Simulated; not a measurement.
## Simulated STM of Au(100)-(2x1)-As, hollow site

What would an STM show on Au(100)-(2x1)-As, hollow site at several biases?

Program: an electronic-structure code. Level of theory: plane-wave DFT, LDA, built-in PAW, in the first sound run; inputs show where later runs differ. Results are calculated unless marked as measured.

## (1) The starting structure

The cell holds 9 atoms: 8 Au and 1 As. Cell: a = 5.770 Å, b = 2.885 Å, c = 24.733 Å, α = 90.0°, β = 90.0°, γ = 90.0°. Vacuum lies along c.

## (2) Relaxation

The structure is relaxed first, because levels and dipoles at a surface follow the positions of the outer atoms.

Input file input.yaml:

```yaml
crystal:
  lattice:
    - [5.7699913345, 0.0, 0.0]
    - [0.0, 2.8849956672, 0.0]
    - [0.0, 0.0, 24.7327616067]
  atoms:
    - { symbol: Au, position: [0.25, 0.5, 0.3436737124] }
    - { symbol: Au, position: [0.75, 0.5, 0.3436737124] }
    - { symbol: Au, position: [0.0, 0.0, 0.4261554034] }
    - { symbol: Au, position: [0.5, 0.0, 0.4261554034] }
    - { symbol: Au, position: [0.25, 0.5, 0.5086370944] }
    - { symbol: Au, position: [0.75, 0.5, 0.5086370944] }
    - { symbol: Au, position: [0.0, 0.0, 0.5911187854] }
    - { symbol: Au, position: [0.5, 0.0, 0.5911187854] }
    - { symbol: As, position: [0.25, 0.5, 0.6563262876] }
kpoints:
  mp_grid: { grid: [5, 10, 1] }
hamiltonian:
  xc: lda
scf:
  occupations: { method: fermi_dirac, width: 0.1 }
  convergence: { dr2_threshold: 1.0e-08 }
efield:
  axis: 3
  dipole_correction: true
  ramp_position: 0.97
  ramp_width: 0.06
relax:
  f_tol: 0.015
  max_steps: 90
  constraints: [{ sites: [0, 1, 2, 3] }]
output:
  write_potential: true
  write_density: true
  volumetric_format: npy
```

Command:

```sh
$ dft run input.yaml --threads 4 --pin off --max-ram 6144MiB --backend cpu --events-out ev --progress --plain --runs-dir out
```

Numbers of over 12 decimals in the logs are rounded to 6 here.

What it wrote:

```text
Engine: dft, aarch64-unknown-linux-gnu
Pseudopotentials: kind: paw
Pseudopotential: Au, paw, valence charge 19, recommended cutoff 420 eV (normal), Au.paw
Pseudopotential: As, paw, valence charge 15, recommended cutoff 420 eV (normal), As.paw
Functional definition: SPW92
  exchange = slater_x
  correlation = pw_c
Crystal: 9 atoms, lattice volume = 411.711 Å³
Basis set: ecut = 420 eV, 8085 PW (Γ)
Bands: 101, of which v1, the nominal top of the filled ones, is band 84 counted from 1 (83 counted from 0)
Symmetry: 4 space group operations
Space group: Pmm2 (ITA 25), of the structure as read, at distance tolerance 7.4e-5 Å
k-points: 18 of 50
Non-local potential: Au, projectors of the file, l = 0: 3, l = 1: 2, l = 2: 2, l = 3: 1
Non-local potential: As, projectors of the file, l = 0: 2, l = 1: 2, l = 2: 3, l = 3: 1
PAW form: soft (Blöchl's): semilocal exchange-correlation on the pseudo side does not see the compensation charge
PAW frozen core: Au, regenerated for the run's functional, and the local potential with it (the file was generated under x = pbe(κ = 0.804, μ = 0.219515), c = pbe(β = 0.066725))
PAW frozen core: As, regenerated for the run's functional, and the local potential with it (the file was generated under x = pbe(κ = 0.804, μ = 0.219515), c = pbe(β = 0.066725))
PAW one-centre angular grid: Au, 590 points (default); XC on 64 Gauss nodes
PAW one-centre angular grid: As, 590 points (default); XC on 64 Gauss nodes
Initial density: superposition of atomic densities (neutral atoms: chi_scale 0, normalization atom), corrected by the library's trained network
Initial wavefunctions: pseudopotential atomic-orbital guess
Functional: x = slater, c = lda
SCF iter   1: F=—  HF=-107690.940834 eV  |F-HF|=—  |Δ(HF+E_count)|=         —  Δρ=5.74e-3  dr2=1.03e0  ethr=1.77e-3  p=0.013 e·Å  D=5.82e-3 V/Å  ΔV_dip=-0.14 eV  dr2_dipole=4.75e-1  V_vac-E_F(+/−)=4.87/5.02 eV  ⟨swp⟩=8.3  Hψ=8080  notcnv=0  defer=71
efield: sawtooth ramp at fractional position 0.9700 (set: `efield.ramp_position`, or a place that a band, a saddle search or an elastic batch's reference lends), width 0.0600; the density the first Hamiltonian is built on has a dipole p = 0.013 e·Å; the dipole correction subtracts the counter field D = 5.82e-3 V/Å, which shifts the + side's vacuum level by -0.14 eV against the − side's; the planar-averaged density in the ramp window peaks in size at 9.4e-6 e/Å³
preconditioner: auto → LDOS  [metal: Δε(μ)=0.081 eV  Ē_g=9.028 eV  σ=0.100 eV  W_gap=0.20  n_scr=80 (ndim 8)  ℏωp=17.6 eV  f_vac=0.581  D(μ)=3.68/eV (n_scr^D=20)  β→1.0]
SCF iter   2: F=—  HF=-107690.900615 eV  |F-HF|=—  |Δ(HF+E_count)|=   4.02e-2  Δρ=3.89e-3  dr2=7.71e-2  ethr=6.19e-4  p=0.069 e·Å  D=3.03e-2 V/Å  ΔV_dip=-0.75 eV  dr2_dipole=8.27e-5  V_vac-E_F(+/−)=4.85/5.60 eV  ⟨swp⟩=2.3  Hψ=2862  notcnv=0  defer=130
SCF iter   3: F=—  HF=-107690.888409 eV  |F-HF|=—  |Δ(HF+E_count)|=   1.22e-2  Δρ=2.20e-3  dr2=3.05e-2  ethr=4.61e-5  p=0.058 e·Å  D=2.57e-2 V/Å  ΔV_dip=-0.63 eV  dr2_dipole=4.73e-3  V_vac-E_F(+/−)=4.83/5.47 eV  ⟨swp⟩=2.8  Hψ=3499  notcnv=0  defer=130
SCF iter   4: F=—  HF=-107690.881863 eV  |F-HF|=—  |Δ(HF+E_count)|=   6.55e-3  Δρ=8.30e-4  dr2=4.72e-3  ethr=1.82e-5  p=0.064 e·Å  D=2.80e-2 V/Å  ΔV_dip=-0.69 eV  dr2_dipole=1.06e-3  V_vac-E_F(+/−)=4.83/5.53 eV  ⟨swp⟩=2.0  Hψ=2257  notcnv=0  defer=130
SCF iter   5: F=—  HF=-107690.880960 eV  |F-HF|=—  |Δ(HF+E_count)|=   9.03e-4  Δρ=1.13e-4  dr2=2.03e-4  ethr=2.83e-6  p=0.066 e·Å  D=2.89e-2 V/Å  ΔV_dip=-0.72 eV  dr2_dipole=7.17e-5  V_vac-E_F(+/−)=4.83/5.55 eV  ⟨swp⟩=2.0  Hψ=2573  notcnv=0  defer=130
SCF iter   6: F=—  HF=-107690.880932 eV  |F-HF|=—  |Δ(HF+E_count)|=   2.78e-5  Δρ=2.14e-5  dr2=3.20e-6  ethr=1.22e-7  p=0.067 e·Å  D=2.93e-2 V/Å  ΔV_dip=-0.72 eV  dr2_dipole=1.10e-6  V_vac-E_F(+/−)=4.83/5.56 eV  ⟨swp⟩=2.2  Hψ=2949  notcnv=0  defer=130
SCF iter   7: F=—  HF=-107690.880634 eV  |F-HF|=—  |Δ(HF+E_count)|=   2.99e-4  Δρ=8.45e-6  dr2=3.64e-7  ethr=1.92e-9  p=0.067 e·Å  D=2.93e-2 V/Å  ΔV_dip=-0.72 eV  dr2_dipole=3.56e-8  V_vac-E_F(+/−)=4.83/5.56 eV  ⟨swp⟩=2.2  Hψ=3356  notcnv=0  defer=114
SCF iter   8: F=—  HF=-107690.880634 eV  |F-HF|=—  |Δ(HF+E_count)|=   2.70e-7  Δρ=2.22e-6  dr2=2.77e-8  ethr=2.18e-10  p=0.067 e·Å  D=2.93e-2 V/Å  ΔV_dip=-0.73 eV  dr2_dipole=1.44e-11  V_vac-E_F(+/−)=4.83/5.56 eV  ⟨swp⟩=2.1  Hψ=2726  notcnv=0  defer=114
SCF iter   9: F=-107690.880634 eV  HF=-107690.880634 eV  |F-HF|=3.91e-9  |Δ(HF+E_count)|=   2.15e-8  Δρ=7.45e-7  dr2=2.77e-9  ethr=5.99e-12  p=0.067 e·Å  D=2.93e-2 V/Å  ΔV_dip=-0.73 eV  dr2_dipole=2.48e-11  V_vac-E_F(+/−)=4.83/5.56 eV  ⟨swp⟩=10.4  Hψ=12792  notcnv=0
SCF 1 converged in 9 iterations: F = -107690.880634 eV  dr2 = 2.77e-9
  greatest PAW one-centre occupation: 1.003 electrons in one spin orbital (limit 2), on the Au atom at site 5 (counted from 0), in its partial waves of l = 0
relax step   1: F+E_penalty+E_count = -107690.88063382 eV  Δ(F+E_penalty+E_count) = +0.000e0 eV  max|allowed force component| = 7.604e-1 eV/Å  Δτ_max = 0.0000 Å  (9 SCF iters, accepted)
Initial density: handed on by an earlier stage of this run
Initial wavefunctions: those handed on with the density
iter 1 solved again at ethr=9.27e-5 eV; its pass at ethr=3.10e-3 eV (dr2=1.55e-1 eV) is discarded
SCF iter   1: F=—  HF=-107690.894164 eV  |F-HF|=—  |Δ(HF+E_count)|=         —  Δρ=7.97e-3  dr2=1.54e-1  ethr=9.27e-5  p=0.067 e·Å  D=2.93e-2 V/Å  ΔV_dip=-0.73 eV  dr2_dipole=6.37e-4  V_vac-E_F(+/−)=4.79/5.52 eV  ⟨swp⟩=2.0  Hψ=7751  notcnv=0  defer=130
efield: sawtooth ramp at fractional position 0.9700 (set: `efield.ramp_position`, or a place that a band, a saddle search or an elastic batch's reference lends), width 0.0600; the density the first Hamiltonian is built on has a dipole p = 0.067 e·Å; the dipole correction subtracts the counter field D = 2.93e-2 V/Å, which shifts the + side's vacuum level by -0.73 eV against the − side's; the planar-averaged density in the ramp window peaks in size at 1.1e-5 e/Å³
preconditioner: auto → LDOS  [metal: Δε(μ)=0.085 eV  Ē_g=9.208 eV  σ=0.100 eV  W_gap=0.21  n_scr=80 (ndim 8)  ℏωp=17.6 eV  f_vac=0.586  D(μ)=3.35/eV (n_scr^D=18)  β→1.0]
SCF iter   2: F=—  HF=-107690.887681 eV  |F-HF|=—  |Δ(HF+E_count)|=   6.48e-3  Δρ=3.53e-3  dr2=1.69e-1  ethr=9.24e-5  p=0.067 e·Å  D=2.96e-2 V/Å  ΔV_dip=-0.73 eV  dr2_dipole=1.47e-2  V_vac-E_F(+/−)=4.83/5.56 eV  ⟨swp⟩=2.1  Hψ=3227  notcnv=0  defer=130
[...]
SCF iter   5: F=—  HF=-107690.953052 eV  |F-HF|=—  |Δ(HF+E_count)|=   1.12e-4  Δρ=1.12e-4  dr2=1.60e-4  ethr=4.51e-7  p=0.066 e·Å  D=2.91e-2 V/Å  ΔV_dip=-0.72 eV  dr2_dipole=2.24e-5  V_vac-E_F(+/−)=4.85/5.57 eV  ⟨swp⟩=2.2  Hψ=2502  notcnv=0  defer=130
SCF iter   6: F=—  HF=-107690.953039 eV  |F-HF|=—  |Δ(HF+E_count)|=   1.29e-5  Δρ=2.48e-5  dr2=1.14e-5  ethr=9.58e-8  p=0.066 e·Å  D=2.91e-2 V/Å  ΔV_dip=-0.72 eV  dr2_dipole=2.14e-6  V_vac-E_F(+/−)=4.85/5.57 eV  ⟨swp⟩=2.0  Hψ=2516  notcnv=0  defer=130
SCF iter   7: F=—  HF=-107690.952738 eV  |F-HF|=—  |Δ(HF+E_count)|=   3.01e-4  Δρ=8.69e-6  dr2=5.84e-7  ethr=6.81e-9  p=0.066 e·Å  D=2.91e-2 V/Å  ΔV_dip=-0.72 eV  dr2_dipole=5.01e-8  V_vac-E_F(+/−)=4.85/5.57 eV  ⟨swp⟩=2.0  Hψ=2599  notcnv=0  defer=126
SCF iter   8: F=—  HF=-107690.952739 eV  |F-HF|=—  |Δ(HF+E_count)|=   2.36e-7  Δρ=2.46e-6  dr2=4.03e-8  ethr=3.50e-10  p=0.066 e·Å  D=2.91e-2 V/Å  ΔV_dip=-0.72 eV  dr2_dipole=1.38e-11  V_vac-E_F(+/−)=4.85/5.57 eV  ⟨swp⟩=2.2  Hψ=3063  notcnv=0  defer=126
SCF iter   9: F=-107690.952739 eV  HF=-107690.952739 eV  |F-HF|=2.08e-9  |Δ(HF+E_count)|=   2.56e-8  Δρ=7.17e-7  dr2=2.90e-9  ethr=5.99e-12  p=0.066 e·Å  D=2.91e-2 V/Å  ΔV_dip=-0.72 eV  dr2_dipole=1.44e-11  V_vac-E_F(+/−)=4.85/5.57 eV  ⟨swp⟩=10.8  Hψ=12806  notcnv=0
SCF 3 converged in 9 iterations: F = -107690.952739 eV  dr2 = 2.90e-9
relax step   3: F+E_penalty+E_count = -107690.95273865 eV  Δ(F+E_penalty+E_count) = -7.210e-2 eV  max|allowed force component| = 1.170e-1 eV/Å  Δτ_max = 0.0941 Å  (9 SCF iters, accepted)
[...]
relax step   4: F+E_penalty+E_count = -107690.95380547 eV  Δ(F+E_penalty+E_count) = -1.067e-3 eV  max|allowed force component| = 2.487e-2 eV/Å  Δτ_max = 0.0074 Å  (7 SCF iters, accepted)
SCF iter   1: F=—  HF=-107690.954165 eV  |F-HF|=—  |Δ(HF+E_count)|=         —  Δρ=9.49e-5  dr2=8.88e-5  ethr=2.07e-7  p=0.066 e·Å  D=2.91e-2 V/Å  ΔV_dip=-0.72 eV  dr2_dipole=1.60e-5  V_vac-E_F(+/−)=4.84/5.56 eV  ⟨swp⟩=3.2  Hψ=4042  notcnv=0  defer=129
efield: sawtooth ramp at fractional position 0.9700 (set: `efield.ramp_position`, or a place that a band, a saddle search or an elastic batch's reference lends), width 0.0600; the density the first Hamiltonian is built on has a dipole p = 0.066 e·Å; the dipole correction subtracts the counter field D = 2.91e-2 V/Å, which shifts the + side's vacuum level by -0.72 eV against the − side's; the planar-averaged density in the ramp window peaks in size at 5.0e-6 e/Å³
preconditioner: auto → LDOS  [metal: Δε(μ)=0.052 eV  Ē_g=9.173 eV  σ=0.100 eV  W_gap=0.13  n_scr=80 (ndim 8)  ℏωp=17.6 eV  f_vac=0.584  D(μ)=3.38/eV (n_scr^D=18)  β→1.0]
SCF iter   2: F=—  HF=-107690.954183 eV  |F-HF|=—  |Δ(HF+E_count)|=   1.79e-5  Δρ=4.38e-5  dr2=1.74e-5  ethr=5.32e-8  p=0.066 e·Å  D=2.91e-2 V/Å  ΔV_dip=-0.72 eV  dr2_dipole=5.92e-8  V_vac-E_F(+/−)=4.85/5.57 eV  ⟨swp⟩=2.1  Hψ=3211  notcnv=0  defer=129
SCF iter   3: F=—  HF=-107690.954176 eV  |F-HF|=—  |Δ(HF+E_count)|=   7.35e-6  Δρ=1.86e-5  dr2=3.62e-6  ethr=1.04e-8  p=0.066 e·Å  D=2.91e-2 V/Å  ΔV_dip=-0.72 eV  dr2_dipole=1.49e-7  V_vac-E_F(+/−)=4.85/5.57 eV  ⟨swp⟩=2.5  Hψ=2999  notcnv=0  defer=129
SCF iter   4: F=—  HF=-107690.953872 eV  |F-HF|=—  |Δ(HF+E_count)|=   3.03e-4  Δρ=3.20e-6  dr2=1.38e-7  ethr=2.17e-9  p=0.066 e·Å  D=2.91e-2 V/Å  ΔV_dip=-0.72 eV  dr2_dipole=2.96e-8  V_vac-E_F(+/−)=4.85/5.57 eV  ⟨swp⟩=3.0  Hψ=3045  notcnv=0  defer=129
SCF iter   5: F=-107690.953872 eV  HF=-107690.953872 eV  |F-HF|=5.53e-10  |Δ(HF+E_count)|=   1.30e-8  Δρ=8.33e-7  dr2=8.10e-9  ethr=5.99e-12  p=0.066 e·Å  D=2.91e-2 V/Å  ΔV_dip=-0.72 eV  dr2_dipole=2.40e-9  V_vac-E_F(+/−)=4.85/5.57 eV  ⟨swp⟩=9.0  Hψ=13748  notcnv=0
SCF 5 converged in 5 iterations: F = -107690.953872 eV  dr2 = 8.10e-9
relax step   5: F+E_penalty+E_count = -107690.95387222 eV  Δ(F+E_penalty+E_count) = -6.675e-5 eV  max|allowed force component| = 2.972e-3 eV/Å  Δτ_max = 0.0033 Å  (5 SCF iters, accepted)
NSCF: frozen V_eff on 18 k-points
the band table was solved once a step of the walk had ended and its energy, with any forces and stress, was formed, with the checks that follow a solve (9947 applications of the Hamiltonian). They found nothing against the state; the energy, forces and stress were not computed again (output.eigenvalues in the input reference)
WARN: The output density's exchange-correlation potential varies sharply where the density is thin. Do not read a vacuum level from v_tot or v_xc, or from such a field of the output density. On a cell that repeats whose density bears no net charge and no dipole along the vacuum's axis use v_es (v_loc + v_h of the components); under efield.dipole_correction with no amplitude use v_es + v_field, which holds any externa [...]
SCF converged after 5 iterations
Free energy (F): -107690.953872 eV
Harris-Foulkes:  -107690.953872 eV  (|F-HF|=5.53e-10)
Internal energy: -107690.845141 eV  (E = F + TS)
E sigma→0 (E₀):  -107690.899507 eV
Entropy (-TS):   -0.108731 eV (-12.081 meV/atom)
Fermi energy:    4.009504 eV
Dipole field:    D = 0.029163 V/Å  (p = 0.066352 e·Å, saw-weighted, corrected)
Work function:   Φ+ = 4.8448 eV   Φ− = 5.5660 eV
Levels:          The Fermi level and band energies are counted from a zero that moves with the ramp; work functions are not
--- Per-component energies (eV) ---
  E_band       = -4501.331996
  E_kinetic    = 4942.124668
  E_local      = -274096.578862  (includes V_loc(G=0)·N_el)
  E_nonlocal   = -14.721003
  E_hartree    = 134825.968638
  E_xc         = -1889.828727
  E_vxc        = -2275.935293  (∫ρ·V_xc dr)
  E_paw        = -77141.112784  (= ΣΔE_a)
  E_vpaw       = -2710.197005  (= ΣTr[D̂ρ^β])
  E_aug_tail   = 0.010738  (compensation charges beyond the density's cutoff)
  E_efield     = 0.000968  (sawtooth field / dipole correction)
  E_vefield    = 2.028706  (∫n·V_field dr)
  E_ewald      = 105677.034252
  E_core_change = 6.256971  (= ΣΔE_core)
  E_smearing   = -0.108731  (= −TS)
  E_closure    = 0.000000  (closes the sum)
  Σ components = -107690.953872   (vs F -107690.953872, Δ=0.00e0)
--- Forces (eV/Å), atoms counted from 1 ---
  atom   1  Au     0.00000000    -0.00000000     0.30940273
  atom   2  Au    -0.00000000    -0.00000000     0.35027140
  atom   3  Au    -0.16689585     0.00000000    -0.32914537
  atom   4  Au     0.16689585    -0.00000000    -0.32914537
  atom   5  Au    -0.00000000     0.00000000    -0.00143618
  atom   6  Au    -0.00000000    -0.00000000    -0.00297204
  atom   7  Au    -0.00022312    -0.00000000     0.00057578
  atom   8  Au     0.00022312     0.00000000     0.00057578
  atom   9  As     0.00000000    -0.00000000     0.00171326
  max |Σ_I F_I| component: 1.60e-4 eV/Å
--- Band table (eV; the first three rows and the last of 18) ---
  k-point 0: bands = [... 80 lower, 2.2236, 2.4947, 2.7125, 3.4344, 3.5383, 3.8432, 4.1647, 5.1658, ... 13 higher]
  k-point 1: bands = [... 80 lower, 2.2545, 2.8489, 2.8914, 3.8282, 3.9174, 4.1336, 4.5964, 5.7348, ... 13 higher]
  k-point 2: bands = [... 80 lower, 2.3291, 3.1536, 3.4946, 4.4609, 4.4856, 4.8409, 5.2013, 5.7361, ... 13 higher]
  k-point 17: bands = [... 80 lower, 4.2679, 4.2911, 4.8300, 4.8557, 5.5012, 5.5281, 6.0125, 6.6503, ... 13 higher]
--- Relaxed structure (5 steps of the walk, 4 accepted, 0 SCFs on fresh bases) ---
  F+E_penalty+E_count = -107690.95387222 eV   max|allowed force component| = 2.972e-3 eV/Å
  atoms:
    - { symbol: Au, position: [0.25, 0.500000, 0.343674] }
    - { symbol: Au, position: [0.75, 0.500000, 0.343674] }
    - { symbol: Au, position: [0.0, 0.0, 0.426155] }
    - { symbol: Au, position: [0.5, 0.0, 0.426155] }
    - { symbol: Au, position: [0.25, 0.500000, 0.505466] }
    - { symbol: Au, position: [0.75, 0.500000, 0.508135] }
    - { symbol: Au, position: [-0.010824, 1.201715215766344e-18, 0.589369] }
    - { symbol: Au, position: [0.510824, -1.201715215766347e-18, 0.589369] }
    - { symbol: As, position: [0.25, 0.500000, 0.652137] }
```

Run time: 2.6 min. Hardware: 4 threads of Arm Neoverse N1, shared host; peak memory 1.4 GiB; 10 min of CPU time.

The steps of the relaxation:

| step | energy less that of the first step (eV) | largest force component (eV/Å) |
| --- | --- | --- |
| 1 | 0.0000 | 0.7604 |
| 2 | 0.0300 | 1.1515 |
| 3 | -0.0721 | 0.1170 |
| 4 | -0.0732 | 0.0249 |
| 5 | -0.0732 | 0.0030 |

Relaxation step 2 was tried and not accepted.

Forces are held to the 4 operations that the run works with; a distortion that breaks them can't arise in this run.

The atoms that moved most (Å):

| atom | dx | dy | dz | length |
| --- | --- | --- | --- | --- |
| As9 | 0.000 | 0.000 | -0.104 | 0.104 |
| Au5 | 0.000 | 0.000 | -0.078 | 0.078 |
| Au8 | 0.062 | 0.000 | -0.043 | 0.076 |
| Au7 | -0.062 | 0.000 | -0.043 | 0.076 |
| Au6 | 0.000 | 0.000 | -0.012 | 0.012 |

The relaxed structure:

```cif
data_structure
_symmetry_space_group_name_H-M 'P 1'
_symmetry_Int_Tables_number 1
_cell_length_a 5.7700
_cell_length_b 2.8850
_cell_length_c 24.7328
_cell_angle_alpha 90.000
_cell_angle_beta 90.000
_cell_angle_gamma 90.000
_cell_volume 411.71
loop_
_atom_site_label
_atom_site_type_symbol
_atom_site_fract_x
_atom_site_fract_y
_atom_site_fract_z
_atom_site_occupancy
Au1 Au 0.25000 0.50000 0.34367 1
Au2 Au 0.75000 0.50000 0.34367 1
Au3 Au 0.00000 0.00000 0.42616 1
Au4 Au 0.50000 0.00000 0.42616 1
Au5 Au 0.25000 0.50000 0.50547 1
Au6 Au 0.75000 0.50000 0.50813 1
Au7 Au 0.98918 0.00000 0.58937 1
Au8 Au 0.51082 0.00000 0.58937 1
As9 As 0.25000 0.50000 0.65214 1
```

Numbers from this step:

| Property | Result |
| --- | --- |
| energy at zero smearing | -107690.8995 eV |
| work function, upper face | 4.845 eV |
| work function, lower face | 5.566 eV |
| dipole along the normal | 0.06635 e·Å |
| step between the vacuum levels | -0.7213 eV |

The relaxation took 5 steps and lowered the energy by 0.073 eV; the largest force on the free atoms ends at 0.0030 eV/Å.

The work function of the upper face is 4.84 eV.

(Continued in part 2 of 3.)

[Logs are printed without paths, hosts, clocks, repeated set-up lines and the standing remarks that a program may print on its own settings, such as how far it seeks lower states.]

[Hosts, paths, dates, database ids (printed as entryN), source tags and the programs' standing remarks are cut or masked in the printed files.]
